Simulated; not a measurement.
Entries from a set of simulations; values are calculated unless marked as measured.

## Simulated STM of Fe monolayer on Ni(111), started ferromagnetic

The cell holds 10 atoms: 8 Ni and 2 Fe. Cell: a = 4.978 Å, b = 2.489 Å, c = 25.129 Å, α = 90.0°, β = 90.0°, γ = 60.0°. Vacuum lies along c.

```xyz
10
Lattice="4.9780 0.0000 0.0000 1.2445 2.1556 0.0000 0.0000 0.0000 25.1291" Properties=species:S:1:pos:R:3
Ni    2.4890    1.4370    8.5000
Ni    4.9780    1.4370    8.5000
Ni    0.0000    0.0000   10.5323
Ni    2.4890    0.0000   10.5323
Ni    1.2435    0.7203   12.5611
Ni    3.7326    0.7203   12.5611
Ni    2.4875    1.4398   14.6205
Ni    4.9766    1.4398   14.6205
Fe   -0.0012    0.0025   16.6592
Fe    2.4878    0.0025   16.6592
```

* method: plane-wave DFT, PBE, built-in PAW; Tersoff-Hamann images (and 3 further levels or steps)
* program: unnamed code
* settings of one run: cutoff 420 eV, 18×30×1 k-mesh, Fermi-Dirac occupations, smearing width 0.05 eV, collinear spin, surface Fe monolayer on Ni(111), started ferromagnetic, biases (-0.3, -1, -2, 0.3, 1, 2) V, heights (3, 5) Å, PAW set soft 2, starting moments 0.7 0.7 0.7 0.7 0.7 0.7 0.7 0.7 3 3 μB
* cost: 6 runs, 2.1 h in all on 4 threads of Arm Neoverse V2, shared host (the runs of this entry)
* notes: The run is spin-polarised, with a total moment of 10.51 μB a cell (absolute 11.59). The program’s warnings: moment headroom below auto, published levels not confirmed and xc potential rough in thin density. The in-plane cell was held at the value typed in, not relaxed.
* work function: 5.05 eV
* filled states, sample bias -0.3 V, setpoint the mean density at 3 Å: corrugation 0.015 Å, highest over Ni
* filled states, sample bias -0.3 V, setpoint the mean density at 5 Å: corrugation 0.0032 Å, too flat to name a site
* filled states, sample bias -1 V, setpoint the mean density at 3 Å: corrugation 0.019 Å, highest over Ni
* filled states, sample bias -1 V, setpoint the mean density at 5 Å: corrugation 0.0035 Å, too flat to name a site
* filled states, sample bias -2 V, setpoint the mean density at 3 Å: corrugation 0.015 Å, highest over Ni
* filled states, sample bias -2 V, setpoint the mean density at 5 Å: corrugation 0.0033 Å, too flat to name a site
* empty states, sample bias +0.3 V, setpoint the mean density at 3 Å: corrugation 0.0031 Å, too flat to name a site
* empty states, sample bias +0.3 V, setpoint the mean density at 5 Å: corrugation 0.0024 Å, too flat to name a site
* empty states, sample bias +1 V, setpoint the mean density at 3 Å: corrugation 0.018 Å, highest over Fe
* empty states, sample bias +1 V, setpoint the mean density at 5 Å: corrugation 0.0014 Å, too flat to name a site
* empty states, sample bias +2 V, setpoint the mean density at 3 Å: corrugation 0.032 Å, highest over Fe
* empty states, sample bias +2 V, setpoint the mean density at 5 Å: corrugation 0.0011 Å, too flat to name a site

The bright spots lie over Ni in the filled states and over Fe in the empty states, with corrugations from 0.0011 to 0.032 Å. Between 3 and 5 Å the density falls as exp(−2κz) with κ from 1.09 to 1.21 Å⁻¹, so the current drops by a factor of 8.9 to 11 per ångström.

[Logs are printed without paths, hosts, clocks, repeated set-up lines and the standing remarks that a program may print on its own settings, such as how far it seeks lower states.]

[Hosts, paths, dates, database ids (printed as entryN), source tags and the programs' standing remarks are cut or masked in the printed files.]
